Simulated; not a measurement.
# InAs wire along [110], 24 atoms a period, H-terminated: bands by functional and under strain, part 3 of 4

Aim: is the InAs wire along [110], 24 atoms a period, H-terminated a metal or a semiconductor?

DFT PBE, plane waves, PAW; relaxation of a wire's period; PAW set soft_1 (the session's first sound run).

So far, band gap (eV): step 3 (the perfect wire, PBE) 0.207; step 5 (another level of theory, HSE06 PBE) 0.799.

## 6. At a strained period

This step: DFT PBE, plane waves, PAW; relaxation at a fixed period; PAW set soft_1.

The period is set to 1.1 times the relaxed one and the atoms relax within it: strain changes bond lengths and angles, which shifts the bands against each other. Against the first PBE run of this kind, the mesh along the wire has 13 points against 18.

The cell differs from the one that the last finished run ended in (c 4.469 → 4.916 Å).

The input, input.yaml:

```yaml
crystal:
  lattice:
    - [22.65, 0.0, 0.0]
    - [0.0, 20.649, 0.0]
    - [0.0, 0.0, 4.9161126633]
  atoms:
    - { symbol: H, position: [0.183744417, 0.542330034, 0.0] }
    - { symbol: In, position: [0.195879034, 0.458447188, 0.0] }
    - { symbol: As, position: [0.401759468, 0.547926305, 0.0] }
    - { symbol: As, position: [0.396275871, 0.754635782, 0.0] }
    - { symbol: H, position: [0.436497004, 0.813835817, 0.0] }
    - { symbol: In, position: [0.47099322, 0.652228255, 0.0] }
    - { symbol: In, position: [0.468421068, 0.441087992, 0.0] }
    - { symbol: As, position: [0.672557229, 0.563086975, 0.0] }
    - { symbol: As, position: [0.667962099, 0.754603332, 0.0] }
    - { symbol: H, position: [0.702000505, 0.818586641, 0.0] }
    - { symbol: In, position: [0.753987199, 0.663306848, 0.0] }
    - { symbol: In, position: [0.732734877, 0.455809159, 0.0] }
    - { symbol: H, position: [0.233660395, 0.653254829, 0.248550087] }
    - { symbol: H, position: [0.78924241, 0.659355187, 0.346502537] }
    - { symbol: As, position: [0.278901988, 0.653214188, 0.5] }
    - { symbol: As, position: [0.262471185, 0.437924366, 0.5] }
    - { symbol: H, position: [0.293792983, 0.258984823, 0.5] }
    - { symbol: H, position: [0.284344443, 0.837503223, 0.5] }
    - { symbol: In, position: [0.330536896, 0.333292643, 0.5] }
    - { symbol: In, position: [0.335716787, 0.53480408, 0.5] }
    - { symbol: In, position: [0.33155534, 0.771293465, 0.5] }
    - { symbol: As, position: [0.531244318, 0.239473733, 0.5] }
    - { symbol: As, position: [0.536736536, 0.659672921, 0.5] }
    - { symbol: As, position: [0.536460932, 0.448159369, 0.5] }
    - { symbol: H, position: [0.558496826, 0.838539465, 0.5] }
    - { symbol: H, position: [0.574207792, 0.182481296, 0.5] }
    - { symbol: In, position: [0.600565291, 0.341703523, 0.5] }
    - { symbol: In, position: [0.605050446, 0.554273072, 0.5] }
    - { symbol: In, position: [0.602469886, 0.76906704, 0.5] }
    - { symbol: As, position: [0.800452515, 0.449521765, 0.5] }
    - { symbol: H, position: [0.843117875, 0.392704671, 0.5] }
    - { symbol: H, position: [0.845979489, 0.503475603, 0.5] }
    - { symbol: H, position: [0.78924241, 0.659355187, 0.653497463] }
    - { symbol: H, position: [0.233660395, 0.653254829, 0.751449913] }
    - { symbol: H, position: [0.140847162, 0.399863085, 0.0] }
    - { symbol: As, position: [0.399518686, 0.33774278, 0.0] }
    - { symbol: H, position: [0.429428975, 0.154904347, 0.0] }
    - { symbol: In, position: [0.463271349, 0.230506829, 0.0] }
    - { symbol: As, position: [0.668282024, 0.34816182, 0.0] }
    - { symbol: H, position: [0.711803619, 0.291681791, 0.0] }
kpoints:
  mp_grid: { grid: [1, 1, 13] }
  band_path: { path: ["Γ", Z], npoints: 90 }
scf:
  occupations: { method: fermi_dirac, width: 0.05 }
hamiltonian:
  xc: pbe
  pseudopotentials: { kind: paw, paw: { folder: soft_1 } }
relax:
  max_steps: 40
  f_tol: 0.02
output:
  stress: true
```

Command:

```sh
$ dft run input.yaml --threads 4 --pin off --max-ram 16384MiB --backend cpu --events-out ev --progress --plain --runs-dir out
```

Numbers of over 12 decimals in the logs are rounded to 6 here.

What it wrote:

```text
Warning: output.stress: scf.convergence.dr2_threshold = 1e-7 eV (the SCF's general default) is looser than the 4e-9 eV advised for a printed stress (1e-10 eV for each atom of the cell: 40). What an SCF threshold leaves in a stress goes as its square root, and in the free energy as the threshold itself, and one threshold admits the most on a small cell: [figures from the program's tests cut] Every solve of this run an [...]
[...]
Crystal: 40 atoms, lattice volume = 2299.265 Å³
Basis set: ecut = 420 eV, 44947 PW (Γ), exchange–correlation on 320×288×72 points (8 copies of the dense FFT grid, shifted against one another)
Bands: 216, of which v1, the nominal top of the filled ones, is band 176 counted from 1 (175 counted from 0)
Symmetry: 2 space group operations
[...]
k-points: 7 of 13
[...]
SCF iter   1: F=—  HF=-125705.620501 eV  |F-HF|=—  |Δ(HF+E_count)|=         —  Δρ=2.72e-2  dr2=2.25e1  ethr=3.10e-3  ⟨swp⟩=6.1  Hψ=6111  notcnv=0  defer=84
[...]
SCF iter   9: F=-125698.972949 eV  HF=-125698.972948 eV  |F-HF|=1.59e-6  |Δ(HF+E_count)|=   1.36e-5  Δρ=1.41e-5  dr2=6.29e-6  ethr=2.84e-9  ⟨swp⟩=3.0  Hψ=5205  notcnv=0
SCF 1 converged in 9 iterations: F = -125698.972949 eV  dr2 = 6.29e-6
[...]
relax step   1: F+E_penalty+E_count = -125698.97294939 eV  Δ(F+E_penalty+E_count) = +0.000e0 eV  max|allowed force component| = 1.065e0 eV/Å  Δτ_max = 0.0000 Å  (9 SCF iters, dr2 threshold 1.00e-5 eV, accepted)
[...]
SCF iter   7: F=-125699.340661 eV  HF=-125699.340665 eV  |F-HF|=4.35e-6  |Δ(HF+E_count)|=   7.45e-6  Δρ=4.33e-5  dr2=5.45e-5  ethr=2.01e-8  ⟨swp⟩=3.0  Hψ=4868  notcnv=0
SCF 2 converged in 7 iterations: F = -125699.340661 eV  dr2 = 5.45e-5
relax step   2: F+E_penalty+E_count = -125699.34066074 eV  Δ(F+E_penalty+E_count) = -3.677e-1 eV  max|allowed force component| = 8.077e-1 eV/Å  Δτ_max = 0.1948 Å  (7 SCF iters, dr2 threshold 7.08e-5 eV, accepted)
SCF iter   1: F=—  HF=-125699.842283 eV  |F-HF|=—  |Δ(HF+E_count)|=         —  Δρ=5.72e-3  dr2=5.87e-1  ethr=2.19e-3  ⟨swp⟩=4.3  Hψ=3681  notcnv=0  defer=196
[...]
SCF iter   7: F=-125699.745730 eV  HF=-125699.745730 eV  |F-HF|=3.54e-8  |Δ(HF+E_count)|=   4.48e-7  Δρ=2.74e-5  dr2=1.80e-5  ethr=1.16e-8  ⟨swp⟩=2.6  Hψ=4595  notcnv=0
SCF 3 converged in 7 iterations: F = -125699.745730 eV  dr2 = 1.80e-5
relax step   3: F+E_penalty+E_count = -125699.74572998 eV  Δ(F+E_penalty+E_count) = -4.051e-1 eV  max|allowed force component| = 2.343e-1 eV/Å  Δτ_max = 0.1932 Å  (7 SCF iters, dr2 threshold 4.08e-5 eV, accepted)
[...]
relax step   4: F+E_penalty+E_count = -125699.77783307 eV  Δ(F+E_penalty+E_count) = -3.210e-2 eV  max|allowed force component| = 1.796e-1 eV/Å  Δτ_max = 0.2000 Å  (8 SCF iters, dr2 threshold 4.62e-6 eV, accepted)
[...]
relax step   5: F+E_penalty+E_count = -125699.76682217 eV  Δ(F+E_penalty+E_count) = +1.101e-2 eV  max|allowed force component| = 2.831e-1 eV/Å  Δτ_max = 0.1080 Å  (8 SCF iters, dr2 threshold 2.72e-6 eV, rejected (line search))
[...]
relax step   6: F+E_penalty+E_count = -125699.78861514 eV  Δ(F+E_penalty+E_count) = -1.078e-2 eV  max|allowed force component| = 3.035e-2 eV/Å  Δτ_max = 0.0540 Å  (9 SCF iters, accepted)
[...]
relax step   7: F+E_penalty+E_count = -125699.79062623 eV  Δ(F+E_penalty+E_count) = -2.011e-3 eV  max|allowed force component| = 1.035e-2 eV/Å  Δτ_max = 0.0359 Å  (8 SCF iters, accepted)
SCF iter   1: F=—  HF=-125699.792413 eV  |F-HF|=—  |Δ(HF+E_count)|=         —  Δρ=8.82e-4  dr2=1.04e-2  ethr=3.03e-5  ⟨swp⟩=3.4  Hψ=2922  notcnv=0  defer=208
[...]
SCF iter   8: F=-125699.791242 eV  HF=-125699.791242 eV  |F-HF|=1.41e-8  |Δ(HF+E_count)|=   4.59e-8  Δρ=9.87e-7  dr2=4.40e-8  ethr=2.84e-11  ⟨swp⟩=4.0  Hψ=4395  notcnv=0
SCF 8 converged in 8 iterations: F = -125699.791242 eV  dr2 = 4.40e-8
relax step   8: F+E_penalty+E_count = -125699.79124153 eV  Δ(F+E_penalty+E_count) = -6.153e-4 eV  max|allowed force component| = 1.310e-2 eV/Å  Δτ_max = 0.0313 Å  (8 SCF iters, accepted)
[...]
the band table was solved once a step of the walk had ended and its energy, with any forces and stress, was formed, with the checks that follow a solve (6952 applications of the Hamiltonian). They found nothing against the state; the energy, forces and stress were not computed again (output.eigenvalues in the input reference)
[...]
SCF converged after 8 iterations
Free energy (F): -125699.791242 eV
[...]
Internal energy: -125699.790967 eV  (E = F + TS)
E sigma→0 (E₀):  -125699.791104 eV
Entropy (-TS):   -0.000275 eV (-0.007 meV/atom)
Fermi energy:    -0.963644 eV
[...]
--- Forces (eV/Å), atoms counted from 1 ---
  atom   1  H      0.00127536    -0.00084528     0.00000000
  atom   2  In     0.00048197     0.00085268     0.00000000
  atom   3  As    -0.00134082    -0.00237137     0.00000000
  atom   4  As     0.00313197     0.01310416     0.00000000
  atom   5  H      0.00006484    -0.00279786     0.00000000
  atom   6  In    -0.00254824    -0.00051225     0.00000000
  atom   7  In    -0.00035544     0.00050712     0.00000000
  atom   8  As     0.00276003     0.00221941     0.00000000
  atom   9  As     0.00394659    -0.00870191     0.00000000
  atom  10  H     -0.00268255     0.00106211     0.00000000
  atom  11  In    -0.00558377     0.00335231     0.00000000
  atom  12  In    -0.00140381    -0.00383053     0.00000000
  atom  13  H     -0.00498927    -0.00126160     0.00370065
  atom  14  H     -0.00028029     0.00006052     0.00108418
  atom  15  As     0.00776568    -0.00003506     0.00000000
  atom  16  As    -0.00172721     0.00004775     0.00000000
  atom  17  H     -0.00140604    -0.00333222     0.00000000
  atom  18  H     -0.00089362    -0.00323246     0.00000000
  atom  19  In     0.00080833     0.00480831     0.00000000
  atom  20  In    -0.00244283     0.00219468     0.00000000
  atom  21  In     0.00408974    -0.00193509     0.00000000
  atom  22  As     0.00110489     0.00007771     0.00000000
  atom  23  As     0.00126419     0.00293906     0.00000000
  atom  24  As    -0.00146415     0.00161041     0.00000000
  atom  25  H     -0.00354694     0.00196794     0.00000000
  atom  26  H     -0.00010474    -0.00018848     0.00000000
  atom  27  In    -0.00080330    -0.00352273     0.00000000
  atom  28  In     0.00391202    -0.00187456     0.00000000
  atom  29  In     0.00341780     0.00396748     0.00000000
  atom  30  As    -0.00487414    -0.00327596     0.00000000
  atom  31  H      0.00580412     0.00657016     0.00000000
  atom  32  H      0.00218197    -0.00373101     0.00000000
  atom  33  H     -0.00028029     0.00006052    -0.00108418
  atom  34  H     -0.00498927    -0.00126160    -0.00370065
  atom  35  H     -0.00066545     0.00084075     0.00000000
  atom  36  As    -0.00167805    -0.00130485     0.00000000
  atom  37  H     -0.00013264    -0.00086300     0.00000000
  atom  38  In     0.00162742    -0.00110197     0.00000000
  atom  39  As     0.00102097     0.00032853     0.00000000
  atom  40  H     -0.00046772    -0.00061846     0.00000000
  max |Σ_I F_I| component: 2.67e-5 eV/Å
--- Stress (GPa, compression-positive) ---
       -0.001506      -0.000577       0.000000
       -0.000577       0.001262       0.000000
        0.000000       0.000000      -1.642554
  P = ⅓ Tr σ = -0.5476 GPa (-5.476 kbar)
--- Band table (eV; the first three rows and the last of 7) ---
  k-point 0: bands = [... 172 lower, -1.7440, -1.7262, -1.6090, -1.3658, -0.6519, -0.5192, -0.4118, -0.2934, ... 36 higher]
  k-point 1: bands = [... 172 lower, -1.8758, -1.6921, -1.5752, -1.3331, -0.4449, -0.3149, -0.2259, -0.1025, ... 36 higher]
  k-point 2: bands = [... 172 lower, -1.9048, -1.7021, -1.5621, -1.3731, 0.0297, 0.2007, 0.2096, 0.3280, ... 36 higher]
  k-point 6: bands = [... 172 lower, -2.2200, -2.0858, -1.9669, -1.8325, 0.7957, 0.8652, 1.2304, 1.3603, ... 36 higher]
--- Relaxed structure (8 steps of the walk, 7 accepted, 0 SCFs on fresh bases) ---
  F+E_penalty+E_count = -125699.79124153 eV   max|allowed force component| = 1.310e-2 eV/Å
  atoms:
    - { symbol: H, position: [0.205814, 0.541191, 0] }
    - { symbol: In, position: [0.213959, 0.456937, 0] }
    - { symbol: As, position: [0.404800, 0.547402, 0] }
    - { symbol: As, position: [0.399949, 0.756962, 0] }
    - { symbol: H, position: [0.444001, 0.812916, 0] }
    - { symbol: In, position: [0.472913, 0.653073, 0] }
    - { symbol: In, position: [0.472194, 0.440736, 0] }
    - { symbol: As, position: [0.658523, 0.563146, 0] }
    - { symbol: As, position: [0.655958, 0.753668, 0] }
    - { symbol: H, position: [0.691634, 0.816685, 0] }
    - { symbol: In, position: [0.741514, 0.661915, 0] }
    - { symbol: In, position: [0.719114, 0.455892, 0] }
    - { symbol: H, position: [0.246826, 0.655199, 0.270220] }
    - { symbol: H, position: [0.775681, 0.657302, 0.315246] }
    - { symbol: As, position: [0.291881, 0.654348, 0.500000] }
    - { symbol: As, position: [0.272572, 0.437682, 0.500000] }
    - { symbol: H, position: [0.308967, 0.256732, 0.500000] }
    - { symbol: H, position: [0.297845, 0.841135, 0.500000] }
    - { symbol: In, position: [0.341392, 0.333544, 0.500000] }
    - { symbol: In, position: [0.347099, 0.534419, 0.500000] }
    - { symbol: In, position: [0.343189, 0.773132, 0.500000] }
    - { symbol: As, position: [0.526916, 0.238719, 0.500000] }
    - { symbol: As, position: [0.530317, 0.659843, 0.500000] }
    - { symbol: As, position: [0.531986, 0.447834, 0.500000] }
    - { symbol: H, position: [0.558717, 0.840142, 0.500000] }
    - { symbol: H, position: [0.571901, 0.183483, 0.500000] }
    - { symbol: In, position: [0.596577, 0.341222, 0.500000] }
    - { symbol: In, position: [0.599495, 0.554982, 0.500000] }
    - { symbol: In, position: [0.598214, 0.767197, 0.500000] }
    - { symbol: As, position: [0.778418, 0.451302, 0.500000] }
    - { symbol: H, position: [0.822119, 0.395138, 0.500000] }
    - { symbol: H, position: [0.824641, 0.504804, 0.500000] }
    - { symbol: H, position: [0.775681, 0.657302, 0.684754] }
    - { symbol: H, position: [0.246826, 0.655199, 0.729780] }
    - { symbol: H, position: [0.160243, 0.397022, 0] }
    - { symbol: As, position: [0.402522, 0.337534, 0] }
    - { symbol: H, position: [0.437339, 0.153043, 0] }
    - { symbol: In, position: [0.467133, 0.230822, 0] }
    - { symbol: As, position: [0.656045, 0.346864, 0] }
    - { symbol: H, position: [0.702956, 0.293583, 0] }
```

Elapsed: 37 min, on 4 threads of Arm Neoverse V1, shared host; peak memory 12 GiB.

Relaxation path:

```tsv
step	energy less that of the first step (eV)	largest force component (eV/Å)
1	0.0000	1.0645
2	-0.3677	0.8077
3	-0.7728	0.2343
4	-0.8049	0.1796
5	-0.7939	0.2831
6	-0.8157	0.0303
7	-0.8177	0.0103
8	-0.8183	0.0131
```

Relaxation step 5 was tried and not accepted.

The run keeps the 2 symmetry operations that it works with, so distortions that break them were not tested.

The atoms that moved most (Å):

```tsv
atom	dx	dy	dz	length
As30	-0.499	0.037	0.000	0.500
H1	0.500	-0.024	0.000	0.500
H32	-0.483	0.027	0.000	0.484
H31	-0.476	0.050	0.000	0.478
H35	0.439	-0.059	0.000	0.443
In2	0.410	-0.031	0.000	0.411
H17	0.344	-0.047	0.000	0.347
H33	-0.307	-0.042	0.154	0.346
```

The relaxed structure:

```cif
data_structure
_symmetry_space_group_name_H-M 'P 1'
_symmetry_Int_Tables_number 1
_cell_length_a 22.6500
_cell_length_b 20.6490
_cell_length_c 4.9161
_cell_angle_alpha 90.000
_cell_angle_beta 90.000
_cell_angle_gamma 90.000
_cell_volume 2299.27
loop_
_atom_site_label
_atom_site_type_symbol
_atom_site_fract_x
_atom_site_fract_y
_atom_site_fract_z
_atom_site_occupancy
H1 H 0.20581 0.54119 0.00000 1
In2 In 0.21396 0.45694 0.00000 1
As3 As 0.40480 0.54740 0.00000 1
As4 As 0.39995 0.75696 0.00000 1
H5 H 0.44400 0.81292 0.00000 1
In6 In 0.47291 0.65307 0.00000 1
In7 In 0.47219 0.44074 0.00000 1
As8 As 0.65852 0.56315 0.00000 1
As9 As 0.65596 0.75367 0.00000 1
H10 H 0.69163 0.81669 0.00000 1
In11 In 0.74151 0.66191 0.00000 1
In12 In 0.71911 0.45589 0.00000 1
H13 H 0.24683 0.65520 0.27022 1
H14 H 0.77568 0.65730 0.31525 1
As15 As 0.29188 0.65435 0.50000 1
As16 As 0.27257 0.43768 0.50000 1
H17 H 0.30897 0.25673 0.50000 1
H18 H 0.29785 0.84113 0.50000 1
In19 In 0.34139 0.33354 0.50000 1
In20 In 0.34710 0.53442 0.50000 1
In21 In 0.34319 0.77313 0.50000 1
As22 As 0.52692 0.23872 0.50000 1
As23 As 0.53032 0.65984 0.50000 1
As24 As 0.53199 0.44783 0.50000 1
H25 H 0.55872 0.84014 0.50000 1
H26 H 0.57190 0.18348 0.50000 1
In27 In 0.59658 0.34122 0.50000 1
In28 In 0.59950 0.55498 0.50000 1
In29 In 0.59821 0.76720 0.50000 1
As30 As 0.77842 0.45130 0.50000 1
H31 H 0.82212 0.39514 0.50000 1
H32 H 0.82464 0.50480 0.50000 1
H33 H 0.77568 0.65730 0.68475 1
H34 H 0.24683 0.65520 0.72978 1
H35 H 0.16024 0.39702 0.00000 1
As36 As 0.40252 0.33753 0.00000 1
H37 H 0.43734 0.15304 0.00000 1
In38 In 0.46713 0.23082 0.00000 1
As39 As 0.65604 0.34686 0.00000 1
H40 H 0.70296 0.29358 0.00000 1
```

This step gave:

```yaml
energy_at_zero_smearing: -125699.7911 eV
band_gap: 0.6779 eV
```

The electronic bands at the labelled points (eV, zero at the Fermi level; v1 is the highest filled band, c1 the lowest empty one):

```tsv
point	v4	v3	v2	v1	c1	c2	c3	c4
Γ	-0.78	-0.76	-0.65	-0.40	0.31	0.44	0.55	0.67
halfway	-1.00	-0.86	-0.72	-0.58	1.61	1.64	1.85	1.94
Z	-1.25	-1.12	-1.04	-0.87	1.75	1.83	2.19	2.33
```

The gap is 0.678 eV, against 0.207 eV under PBE at the relaxed period.

(Part 3 of 4 ends here.)

[Logs are printed without paths, hosts, clocks, repeated set-up lines and the standing remarks that a program may print on its own settings, such as how far it seeks lower states.]

[Hosts, paths, dates, database ids (printed as entryN), source tags and the programs' standing remarks are cut or masked in the printed files.]
